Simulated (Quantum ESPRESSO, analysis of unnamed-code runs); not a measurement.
Entries from a set of simulations; values are calculated unless marked as measured.

Vibrations at Be_B in BN (F-43m) from displaced atoms (Quantum ESPRESSO). The cell holds 64 atoms: 31 B, 32 N and 1 Be. Its edges and angles: a = 7.204 Å, b = 7.204 Å, c = 7.204 Å, α = 90.0°, β = 90.0°, γ = 90.0°. It derives from BN. Nearest the centre at fractional (0.500, 0.500, 0.500): Be57 at 0.01 Å, N46 at 1.63 Å, N53 at 1.64 Å, N31 at 1.65 Å, N8 at 1.65 Å, B59 at 2.53 Å, B44 at 2.54 Å, B60 at 2.54 Å. The cell carries charge −1. The calculation used Quantum ESPRESSO plane-wave DFT, PBE, JTH 2.0 PBE potentials; relaxation of all atoms of a defect supercell at fixed charge in a uniform background (and 2 further levels or steps) in Quantum ESPRESSO 7.5 and analysis of the unnamed code runs 0.2.0, with cutoff 544.228 eV, 137 bands, potential files N: N.GGA_PBE-JTH.UPF, Be: Be.GGA_PBE-JTH.UPF, B: B.GGA_PBE-JTH.UPF, valence N: 5.0, Be: 4.0, B: 3.0 e, potential kinds N: paw, Be: paw, B: paw in one of its runs. The atoms displaced is 5, the highest modes are 978 (3 modes), 904 (5 modes), 873, 852 (3 modes) cm⁻¹ and the highest mode lies on are Be57, share 0.55. It took 31 runs, 7.8 min in all on 4 MPI ranks of Arm Neoverse V1, shared host (the runs of this entry). The highest mode lies at 978 cm⁻¹, with a share of 0.55 on Be57. In the relaxed cell the nearest neighbours of Be57 are N46 at 1.64 Å, N8 at 1.64 Å and N53 at 1.64 Å. The cell carries charge −1 in a uniform background. Limits: harmonic modes at zero temperature, one cell at the zone centre, and PBE's own bond lengths, which move frequencies by a few per cent; hydrogen in a bridge or a short hydrogen bond is strongly anharmonic, and modes on the outer displaced atoms depend on the cut.

[Hosts, paths, dates, database ids (printed as entryN), source tags and the programs' standing remarks are cut or masked in the printed files.]
